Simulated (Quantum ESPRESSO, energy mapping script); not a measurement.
**MnBr2 monolayer: exchange couplings from total energies**

Wanted: the magnetic order of MnBr2 monolayer, its couplings and an estimate of its ordering temperature, by PBEsol+U (5 eV), QE, GBRV.

Program: Quantum ESPRESSO 7.5. Level of theory: PBEsol with U = 5 eV on Mn d, ortho-atomic projectors; plane waves, U on orthogonalised atomic orbitals unless named otherwise, collinear spin, no spin–orbit coupling. Results are calculated unless marked as measured.

## Step 1: The starting structure

The cell holds 3 atoms: 1 Mn and 2 Br. Its edges and angles: a = 3.820 Å, b = 3.820 Å, c = 18.095 Å, α = 90.0°, β = 90.0°, γ = 120.0°. It derives from MnBr2. one layer cut from the bulk crystal, unrelaxed, 15 A of vacuum. Vacuum lies along c.

A Hubbard U penalises fractional filling of the shell. It raises the cost of virtual hops to the neighbours, so couplings that rest on such hops usually weaken. These runs use Quantum ESPRESSO.

## Step 2: Order 1: parallel, cell A of 6 atoms

Each cell gets its own parallel run on the same mesh, so that most of the mesh error cancels in the differences.

The potential files are GBRV's for PBEsol; pw.x takes the functional from them.

pw.in

```
&control
  calculation = 'scf'
  prefix = 'pw'
  outdir = './tmp/'
  pseudo_dir = './pseudo/'
  verbosity = 'low'
/
&system
  ibrav = 0
  nat = 6
  ntyp = 2
  ecutwfc = 45
  ecutrho = 360
  nbnd = 46
  occupations = 'smearing'
  smearing = 'fd'
  degauss = 0.00367493
  nspin = 2
  starting_magnetization(1) = 0.3000
/
&electrons
  conv_thr = 1.5e-08
  electron_maxstep = 120
  mixing_beta = 0.3
  mixing_mode = 'plain'
/
ATOMIC_SPECIES
  Mn 54.9380 Mn.upf
  Br 79.9040 Br.upf
CELL_PARAMETERS angstrom
  3.81999997 0.00000000 0.00000000
  -3.81999998 6.61643404 0.00000000
  0.00000000 0.00000000 18.09500000
ATOMIC_POSITIONS crystal
  Mn 0.00000000 0.00000000 0.50000000
  Mn 0.00000000 0.50000000 0.50000000
  Br 0.66666667 0.16666667 0.58552100
  Br 0.66666667 0.66666667 0.58552100
  Br 0.33333333 0.33333333 0.41447900
  Br 0.33333333 0.83333333 0.41447900
K_POINTS automatic
  8 4 1 0 0 0
HUBBARD {ortho-atomic}
U Mn-3d 5
```

On the command line:

```bash
> OMP_NUM_THREADS=1 mpirun -n 8 pw.x -nk 8 -in pw.in > pw.out
```

Log:

```text
Program PWSCF v.7.5 starts
[...]
unit-cell volume          =    3086.3312 (a.u.)^3
     number of atoms/cell      =            6
[...]
number of electrons       =        58.00
     number of Kohn-Sham states=           46
     kinetic-energy cutoff     =      45.0000  Ry
     charge density cutoff     =     360.0000  Ry
     scf convergence threshold =      1.5E-08
[...]
Exchange-correlation= SLA  PW   PSX  PSC
[...]
Hubbard projectors: ortho-atomic
     Hubbard parameters of DFT+U (Dudarev formulation) in eV:
[...]
atomic species   magnetization
[...]
4 Sym. Ops., with inversion, found
[...]
number of k points=    13  Fermi-Dirac smearing, width (Ry)=  0.0037
[...]
Number of occupied Hubbard levels =   10.0000
     Atomic wfc used for Hubbard projectors are orthogonalized
[...]
iteration #  1     ecut=    45.00 Ry     beta= 0.30
[...]
Number of occupied Hubbard levels =   10.2398
[...]
total energy              =    -584.34375014 Ry
     estimated scf accuracy    <       0.36522928 Ry
     total magnetization       =    10.00 Bohr mag/cell
     absolute magnetization    =    10.00 Bohr mag/cell
     iteration #  2     ecut=    45.00 Ry     beta= 0.30
[...]
total energy              =    -584.39430718 Ry
     estimated scf accuracy    <       0.05169818 Ry
     total magnetization       =    10.00 Bohr mag/cell
     absolute magnetization    =    10.00 Bohr mag/cell
     iteration #  3     ecut=    45.00 Ry     beta= 0.30
[...]
total energy              =    -584.40979235 Ry
     estimated scf accuracy    <       0.01502235 Ry
     total magnetization       =    10.00 Bohr mag/cell
     absolute magnetization    =    10.00 Bohr mag/cell
     iteration #  4     ecut=    45.00 Ry     beta= 0.30
[...]
total energy              =    -584.41403189 Ry
     estimated scf accuracy    <       0.00298956 Ry
     total magnetization       =    10.00 Bohr mag/cell
     absolute magnetization    =    10.00 Bohr mag/cell
     iteration #  5     ecut=    45.00 Ry     beta= 0.30
[...]
total energy              =    -584.41465955 Ry
     estimated scf accuracy    <       0.00010159 Ry
     total magnetization       =    10.00 Bohr mag/cell
     absolute magnetization    =    10.00 Bohr mag/cell
     iteration #  6     ecut=    45.00 Ry     beta= 0.30
[...]
total energy              =    -584.41468395 Ry
     estimated scf accuracy    <       0.00006173 Ry
     total magnetization       =    10.00 Bohr mag/cell
     absolute magnetization    =    10.00 Bohr mag/cell
     iteration #  7     ecut=    45.00 Ry     beta= 0.30
[...]
total energy              =    -584.41469906 Ry
     estimated scf accuracy    <       0.00000821 Ry
     total magnetization       =    10.00 Bohr mag/cell
     absolute magnetization    =    10.00 Bohr mag/cell
     iteration #  8     ecut=    45.00 Ry     beta= 0.30
[...]
total energy              =    -584.41470494 Ry
     estimated scf accuracy    <       0.00000121 Ry
     total magnetization       =    10.00 Bohr mag/cell
     absolute magnetization    =    10.00 Bohr mag/cell
     iteration #  9     ecut=    45.00 Ry     beta= 0.30
[...]
total energy              =    -584.41470605 Ry
     estimated scf accuracy    <       0.00000008 Ry
     total magnetization       =    10.00 Bohr mag/cell
     absolute magnetization    =    10.00 Bohr mag/cell
     iteration # 10     ecut=    45.00 Ry     beta= 0.30
[...]
total energy              =    -584.41470619 Ry
     estimated scf accuracy    <       0.00000006 Ry
     total magnetization       =    10.00 Bohr mag/cell
     absolute magnetization    =    10.00 Bohr mag/cell
     iteration # 11     ecut=    45.00 Ry     beta= 0.30
[...]
Magnetic moment per site  (integrated on atomic sphere of radius R)
     atom   1 (R=0.291)  charge= 13.2288  magn=  4.5813
     atom   2 (R=0.291)  charge= 13.2288  magn=  4.5813
     atom   3 (R=0.291)  charge=  5.2522  magn=  0.0426
     atom   4 (R=0.291)  charge=  5.2522  magn=  0.0426
     atom   5 (R=0.291)  charge=  5.2522  magn=  0.0426
     atom   6 (R=0.291)  charge=  5.2522  magn=  0.0426
     End of self-consistent calculation
     =================== HUBBARD OCCUPATIONS ===================
     ------------------------ ATOM    1 ------------------------
     Tr[ns(  1)] (up, down, total) =   4.99050  0.22219  5.21269
     Atomic magnetic moment for atom   1 =   4.76831
     SPIN  1
     eigenvalues:
       0.998  0.998  0.998  0.998  0.998
     eigenvectors (columns):
       0.000 -0.000  0.000  0.000  1.000
       0.395  0.695  0.110  0.591 -0.000
      -0.695  0.395 -0.591  0.110  0.000
       0.522 -0.297 -0.786  0.146  0.000
      -0.297 -0.522  0.146  0.786 -0.000
     occupation matrix ns (before diag.):
       0.998 -0.000  0.000  0.000 -0.000
      -0.000  0.998 -0.000  0.000  0.000
       0.000 -0.000  0.998  0.000 -0.000
       0.000  0.000  0.000  0.998  0.000
[...]
SPIN  2
     eigenvalues:
[...]
eigenvectors (columns):
[...]
occupation matrix ns (before diag.):
[...]
------------------------ ATOM    2 ------------------------
     Tr[ns(  2)] (up, down, total) =   4.99050  0.22219  5.21269
     Atomic magnetic moment for atom   2 =   4.76831
     SPIN  1
     eigenvalues:
[...]
eigenvectors (columns):
[...]
occupation matrix ns (before diag.):
[...]
SPIN  2
     eigenvalues:
[...]
eigenvectors (columns):
[...]
occupation matrix ns (before diag.):
       0.016 -0.000 -0.000  0.000 -0.000
      -0.000  0.063  0.000  0.000 -0.034
      -0.000  0.000  0.063 -0.034 -0.000
       0.000  0.000 -0.034  0.040  0.000
      -0.000 -0.034 -0.000  0.000  0.040
     Number of occupied Hubbard levels =   10.4254
 ------ SPIN UP ------------
          k = 0.0000 0.0000 0.0000 ( 15805 PWs)   bands (ev):
   -83.8499 -83.8497 -52.7021 -52.6994 -52.6986 -52.6985 -52.6949 -52.6944
   -17.2591 -16.7467 -16.6602 -16.6244  -8.3398  -8.2361  -8.1642  -8.1642
    -8.0520  -7.8842  -7.5718  -7.5718  -7.4053  -7.3644  -6.4436  -6.3014
    -6.0062  -4.8986  -4.6785  -4.2196  -3.6043  -3.6043  -3.3144  -3.0810
    -2.8728  -2.8728   0.8914   1.5045   2.2237   2.9019   3.3695   3.5271
     4.5401   4.7054   4.8524   5.3451   5.3451   5.8565
          k = 0.0000 0.1443 0.0000 ( 15759 PWs)   bands (ev):
   -83.8498 -83.8497 -52.7016 -52.6993 -52.6991 -52.6987 -52.6948 -52.6945
   -17.1829 -16.7717 -16.7241 -16.6263  -8.2228  -8.1822  -8.1274  -8.1207
    -8.0401  -7.9063  -7.6148  -7.5952  -7.5833  -7.4424  -6.4056  -6.0820
    -5.8754  -4.7864  -4.5048  -4.1469  -4.0568  -3.7405  -3.4217  -3.3729
    -3.0657  -2.9317   1.4416   1.7605   2.8837   2.9843   3.5461   3.7105
     4.4209   4.5867   4.9695   5.1076   5.3750   5.6252
          k = 0.0000-0.2887 0.0000 ( 15690 PWs)   bands (ev):
[...]
4.2472   4.2472   4.7984   4.7984   5.4147   5.4149
          k = 0.1250 0.0722 0.0000 ( 15764 PWs)   bands (ev):
[...]
4.4209   4.7840   5.1076   5.1721   5.3989   5.6252
          k = 0.1250 0.2165 0.0000 ( 15726 PWs)   bands (ev):
[...]
4.2885   4.3468   4.7820   5.2429   5.3250   5.4241
          k = 0.2500 0.1443 0.0000 ( 15717 PWs)   bands (ev):
[...]
4.2789   4.7984   5.4147   5.5757   5.7819   5.9118
          k = 0.2500 0.2887 0.0000 ( 15714 PWs)   bands (ev):
[...]
4.7820   4.7820   5.2431   5.2433   5.5679   5.5682
          k = 0.2500 0.0000 0.0000 ( 15717 PWs)   bands (ev):
[...]
4.2885   4.4479   5.3244   5.4240   5.9696   5.9813
          k = 0.3750 0.2165 0.0000 ( 15733 PWs)   bands (ev):
[...]
4.9695   5.1720   5.3743   5.3989   5.7757   5.9491
          k = 0.3750-0.0722 0.0000 ( 15705 PWs)   bands (ev):
[...]
4.7820   5.2427   5.5676   5.7578   5.9689   5.9702
          k =-0.5000-0.2887 0.0000 ( 15780 PWs)   bands (ev):
[...]
k =-0.5000-0.1443 0.0000 ( 15738 PWs)   bands (ev):
[...]
k =-0.5000-0.5774 0.0000 ( 15744 PWs)   bands (ev):
[...]
------ SPIN DOWN ----------
          k = 0.0000 0.0000 0.0000 ( 15805 PWs)   bands (ev):
[...]
k = 0.0000 0.1443 0.0000 ( 15759 PWs)   bands (ev):
[...]
k = 0.0000-0.2887 0.0000 ( 15690 PWs)   bands (ev):
[...]
k = 0.1250 0.0722 0.0000 ( 15764 PWs)   bands (ev):
[...]
k = 0.1250 0.2165 0.0000 ( 15726 PWs)   bands (ev):
[...]
k = 0.2500 0.1443 0.0000 ( 15717 PWs)   bands (ev):
[...]
k = 0.2500 0.2887 0.0000 ( 15714 PWs)   bands (ev):
[...]
k = 0.2500 0.0000 0.0000 ( 15717 PWs)   bands (ev):
[...]
k = 0.3750 0.2165 0.0000 ( 15733 PWs)   bands (ev):
[...]
5.3876   5.7360   5.8643   6.0375   6.2036   6.2816
          k = 0.3750-0.0722 0.0000 ( 15705 PWs)   bands (ev):
[...]
5.1426   5.6344   6.1023   6.2018   6.4218   6.4579
          k =-0.5000-0.2887 0.0000 ( 15780 PWs)   bands (ev):
[...]
5.6677   5.6677   6.5781   6.5783   6.6596   6.6596
          k =-0.5000-0.1443 0.0000 ( 15738 PWs)   bands (ev):
[...]
5.7360   5.7361   6.0375   6.0375   6.2819   6.2821
          k =-0.5000-0.5774 0.0000 ( 15744 PWs)   bands (ev):
   -78.6531 -78.6531 -47.6176 -47.6176 -47.6156 -47.6156 -47.6051 -47.6051
   -16.5789 -16.5789 -16.4348 -16.4348  -6.4073  -6.4073  -5.9226  -5.9226
    -5.3815  -5.3815  -4.8025  -4.8025  -4.6725  -4.6724  -4.2475  -4.2475
     1.6439   1.6439   1.6677   1.6677   1.8223   1.8224   2.1568   2.1569
     2.2117   2.2118   3.5784   3.5784   4.6675   4.6675   4.8078   4.8078
     5.7516   5.7520   6.3350   6.3351   6.4834   6.5959
     the Fermi energy is    -1.4194 ev
!    total energy              =    -584.41470624 Ry
     estimated scf accuracy    <          8.1E-09 Ry
     smearing contrib. (-TS)   =      -0.00000000 Ry
     internal energy E=F+TS    =    -584.41470624 Ry
     The total energy is F=E-TS. E is the sum of the following terms:
     one-electron contribution =   -1899.23752877 Ry
     hartree contribution      =     950.66518944 Ry
     xc contribution           =    -131.64386590 Ry
     ewald contribution        =     495.72222120 Ry
     Hubbard energy            =       0.07927780 Ry
     total magnetization       =    10.00 Bohr mag/cell
     absolute magnetization    =    10.00 Bohr mag/cell
     convergence has been achieved in  11 iterations
=------------------------------------------------------------------------------=
   JOB DONE.
=------------------------------------------------------------------------------=
```

Run time: 3 min. Hardware: 8 MPI ranks of Arm Neoverse N1, shared host; peak memory 4 GiB.

Spin moment in the sphere by atom:

```csv
atom,spin moment in the sphere (μB)
Mn1,4.58
Mn2,4.58
Br3,0.04
Br4,0.04
Br5,0.04
Br6,0.04
```

The run ends ferromagnetic.

## Step 3: Order 2: compensated +−, cell A of 6 atoms

This order reverses 4 of the 6 neighbours at 3.82 Å and 4 of the 6 neighbours at 6.62 Å, counted for an average magnetic atom.

Changes to pw.in since step 2:

```diff
@@ -10,6 +10,6 @@
   nat = 6
-  ntyp = 2
+  ntyp = 3
   ecutwfc = 45
   ecutrho = 360
-  nbnd = 46
+  nbnd = 41
   occupations = 'smearing'
@@ -19,2 +19,3 @@
   starting_magnetization(1) = 0.3000
+  starting_magnetization(2) = -0.3000
 /
@@ -27,3 +28,4 @@
 ATOMIC_SPECIES
-  Mn 54.9380 Mn.upf
+  Mn1 54.9380 Mn.upf
+  Mn2 54.9380 Mn.upf
   Br 79.9040 Br.upf
@@ -34,4 +36,4 @@
 ATOMIC_POSITIONS crystal
-  Mn 0.00000000 0.00000000 0.50000000
-  Mn 0.00000000 0.50000000 0.50000000
+  Mn1 0.00000000 0.00000000 0.50000000
+  Mn2 0.00000000 0.50000000 0.50000000
   Br 0.66666667 0.16666667 0.58552100
@@ -43,2 +45,3 @@
 HUBBARD {ortho-atomic}
-U Mn-3d 5
+U Mn1-3d 5
+U Mn2-3d 5
```

Log:

```text
[banner, memory and clock lines left out]
Program PWSCF v.7.5 starts
[...]
unit-cell volume          =    3086.3312 (a.u.)^3
     number of atoms/cell      =            6
[...]
number of electrons       =        58.00
     number of Kohn-Sham states=           41
     kinetic-energy cutoff     =      45.0000  Ry
     charge density cutoff     =     360.0000  Ry
     scf convergence threshold =      1.5E-08
[...]
Exchange-correlation= SLA  PW   PSX  PSC
[...]
Hubbard projectors: ortho-atomic
     Hubbard parameters of DFT+U (Dudarev formulation) in eV:
[...]
atomic species   magnetization
[...]
4 Sym. Ops., with inversion, found
[...]
number of k points=    13  Fermi-Dirac smearing, width (Ry)=  0.0037
[...]
Number of occupied Hubbard levels =   10.0000
     Atomic wfc used for Hubbard projectors are orthogonalized
[...]
iteration #  1     ecut=    45.00 Ry     beta= 0.30
[...]
Number of occupied Hubbard levels =   10.2529
[...]
total energy              =    -584.34423215 Ry
     estimated scf accuracy    <       0.35122892 Ry
     total magnetization       =     0.00 Bohr mag/cell
     absolute magnetization    =     9.80 Bohr mag/cell
     iteration #  2     ecut=    45.00 Ry     beta= 0.30
[...]
total energy              =    -584.39079543 Ry
     estimated scf accuracy    <       0.05359806 Ry
     total magnetization       =    -0.00 Bohr mag/cell
     absolute magnetization    =     9.77 Bohr mag/cell
     iteration #  3     ecut=    45.00 Ry     beta= 0.30
[...]
total energy              =    -584.40882020 Ry
     estimated scf accuracy    <       0.01573008 Ry
     total magnetization       =     0.00 Bohr mag/cell
     absolute magnetization    =     9.79 Bohr mag/cell
[...]
total energy              =    -584.41459846 Ry
[...]
iteration # 11     ecut=    45.00 Ry     beta= 0.30
[...]
total energy              =    -584.41459853 Ry
     estimated scf accuracy    <       0.00000004 Ry
     total magnetization       =    -0.00 Bohr mag/cell
     absolute magnetization    =     9.83 Bohr mag/cell
     iteration # 12     ecut=    45.00 Ry     beta= 0.30
[...]
Magnetic moment per site  (integrated on atomic sphere of radius R)
     atom   1 (R=0.291)  charge= 13.2285  magn=  4.5745
     atom   2 (R=0.291)  charge= 13.2285  magn= -4.5745
[...]
------------------------ ATOM    2 ------------------------
     Tr[ns(  2)] (up, down, total) =   0.22352  4.98991  5.21343
     Atomic magnetic moment for atom   2 =  -4.76640
     SPIN  1
     eigenvalues:
[...]
eigenvectors (columns):
[...]
occupation matrix ns (before diag.):
[...]
SPIN  2
     eigenvalues:
[...]
eigenvectors (columns):
[...]
occupation matrix ns (before diag.):
[...]
-0.000  0.000  0.000  0.998  0.000
      -0.000  0.000 -0.000  0.000  0.998
     Number of occupied Hubbard levels =   10.4269
 ------ SPIN UP ------------
          k = 0.0000 0.0000 0.0000 ( 15805 PWs)   bands (ev):
   -83.8526 -78.6592 -52.7040 -52.7013 -52.6967 -47.6212 -47.6197 -47.6129
   -17.2071 -16.7155 -16.5912 -16.5563  -8.1140  -8.0451  -7.9752  -7.8158
    -7.5602  -6.6197  -6.3401  -6.0334  -4.8256  -4.6004  -4.3090  -4.1815
[...]
4.6331
          k = 0.0000 0.1443 0.0000 ( 15759 PWs)   bands (ev):
[...]
4.6470
          k = 0.0000-0.2887 0.0000 ( 15690 PWs)   bands (ev):
[...]
4.3826
          k = 0.1250 0.0722 0.0000 ( 15764 PWs)   bands (ev):
[...]
k = 0.3750-0.0722 0.0000 ( 15705 PWs)   bands (ev):
[...]
k =-0.5000-0.2887 0.0000 ( 15780 PWs)   bands (ev):
[...]
k =-0.5000-0.1443 0.0000 ( 15738 PWs)   bands (ev):
[...]
k =-0.5000-0.5774 0.0000 ( 15744 PWs)   bands (ev):
[...]
------ SPIN DOWN ----------
[...]
k = 0.0000-0.2887 0.0000 ( 15690 PWs)   bands (ev):
[...]
k = 0.2500 0.0000 0.0000 ( 15717 PWs)   bands (ev):
[...]
k = 0.3750 0.2165 0.0000 ( 15733 PWs)   bands (ev):
[...]
k = 0.3750-0.0722 0.0000 ( 15705 PWs)   bands (ev):
[...]
k =-0.5000-0.2887 0.0000 ( 15780 PWs)   bands (ev):
[...]
k =-0.5000-0.1443 0.0000 ( 15738 PWs)   bands (ev):
[...]
5.6403
          k =-0.5000-0.5774 0.0000 ( 15744 PWs)   bands (ev):
[...]
-4.7049  -4.5799  -4.2742  -3.6899  -3.2855   1.6337   1.6568   1.8129
     2.1494   2.1978   2.3351   3.5631   4.2945   4.3481   4.4582   4.7219
     5.8201
     the Fermi energy is    -0.7637 ev
!    total energy              =    -584.41459857 Ry
     estimated scf accuracy    <          1.6E-09 Ry
     smearing contrib. (-TS)   =      -0.00000000 Ry
     internal energy E=F+TS    =    -584.41459857 Ry
     The total energy is F=E-TS. E is the sum of the following terms:
     one-electron contribution =   -1899.23504457 Ry
     hartree contribution      =     950.66022203 Ry
     xc contribution           =    -131.64192842 Ry
     ewald contribution        =     495.72222120 Ry
     Hubbard energy            =       0.07993120 Ry
     total magnetization       =    -0.00 Bohr mag/cell
     absolute magnetization    =     9.83 Bohr mag/cell
     convergence has been achieved in  12 iterations
```

The job ended after 3.3 min (8 MPI ranks; peak memory 3.9 GiB).

Spin moment in the sphere by atom:

```csv
atom,spin moment in the sphere (μB)
Mn1,4.57
Mn2,-4.57
Br3,0.01
Br4,-0.01
Br5,-0.01
Br6,0.01
```

The run ends antiferromagnetic, 0.73 meV a magnetic atom above the parallel order of its cell.

## Step 4: Parallel start in cell B (9 atoms)

The parallel order again, as the reference for this cell.

pw.in

```
&control
  calculation = 'scf'
  prefix = 'pw'
  outdir = './tmp/'
  pseudo_dir = './pseudo/'
  verbosity = 'low'
/
&system
  ibrav = 0
  nat = 9
  ntyp = 2
  ecutwfc = 45
  ecutrho = 360
  nbnd = 67
  occupations = 'smearing'
  smearing = 'fd'
  degauss = 0.00367493
  nspin = 2
  starting_magnetization(1) = 0.3000
/
&electrons
  conv_thr = 2.2e-08
  electron_maxstep = 120
  mixing_beta = 0.3
  mixing_mode = 'plain'
/
ATOMIC_SPECIES
  Mn 54.9380 Mn.upf
  Br 79.9040 Br.upf
CELL_PARAMETERS angstrom
  -0.00000000 6.61643404 0.00000000
  -5.72999996 9.92465106 0.00000000
  0.00000000 0.00000000 18.09500000
ATOMIC_POSITIONS crystal
  Mn 0.00000000 0.00000000 0.50000000
  Mn 0.00000000 0.33333333 0.50000000
  Mn 0.00000000 0.66666667 0.50000000
  Br 0.66666667 0.66666667 0.58552100
  Br 0.66666667 0.00000000 0.58552100
  Br 0.66666667 0.33333333 0.58552100
  Br 0.33333333 0.00000000 0.41447900
  Br 0.33333333 0.33333333 0.41447900
  Br 0.33333333 0.66666667 0.41447900
K_POINTS automatic
  7 7 1 0 0 0
HUBBARD {ortho-atomic}
U Mn-3d 5
```

Log:

```text
[banner, memory and clock lines left out]
Program PWSCF v.7.5 starts
[...]
unit-cell volume          =    4629.4969 (a.u.)^3
     number of atoms/cell      =            9
[...]
number of electrons       =        87.00
     number of Kohn-Sham states=           67
     kinetic-energy cutoff     =      45.0000  Ry
     charge density cutoff     =     360.0000  Ry
[...]
The total energy is F=E-TS. E is the sum of the following terms:
     one-electron contribution =   -2848.85792279 Ry
     hartree contribution      =    1425.99940871 Ry
     xc contribution           =    -197.46580462 Ry
     ewald contribution        =     743.58333086 Ry
     Hubbard energy            =       0.11892053 Ry
     total magnetization       =    15.00 Bohr mag/cell
     absolute magnetization    =    15.00 Bohr mag/cell
     convergence has been achieved in  12 iterations
[key lines of the parts left out:]
!    total energy              =    -876.62206731 Ry
the Fermi energy is    -1.4563 ev
```

Run time: 6.8 min. Hardware: 8 MPI ranks; peak memory 8.1 GiB; 54 min of CPU time.

The run ends ferromagnetic. For each magnetic atom its energy differs from the parallel run of the first cell by -0.04 meV, an error that one common reference would have brought in.

(Continued in part 2 of 2.)

[Logs and program files are shortened in this print: banners, set-up blocks, solver, clock and traceback lines can be left out without a mark of their own.]

[Logs are printed without paths, hosts, clocks, repeated set-up lines and the standing remarks that a program may print on its own settings, such as how far it seeks lower states.]

[Hosts, paths, dates, database ids (printed as entryN), source tags and the programs' standing remarks are cut or masked in the printed files.]

[Where a cell is said to come from a database of computed structures, the database is the Materials Project.]
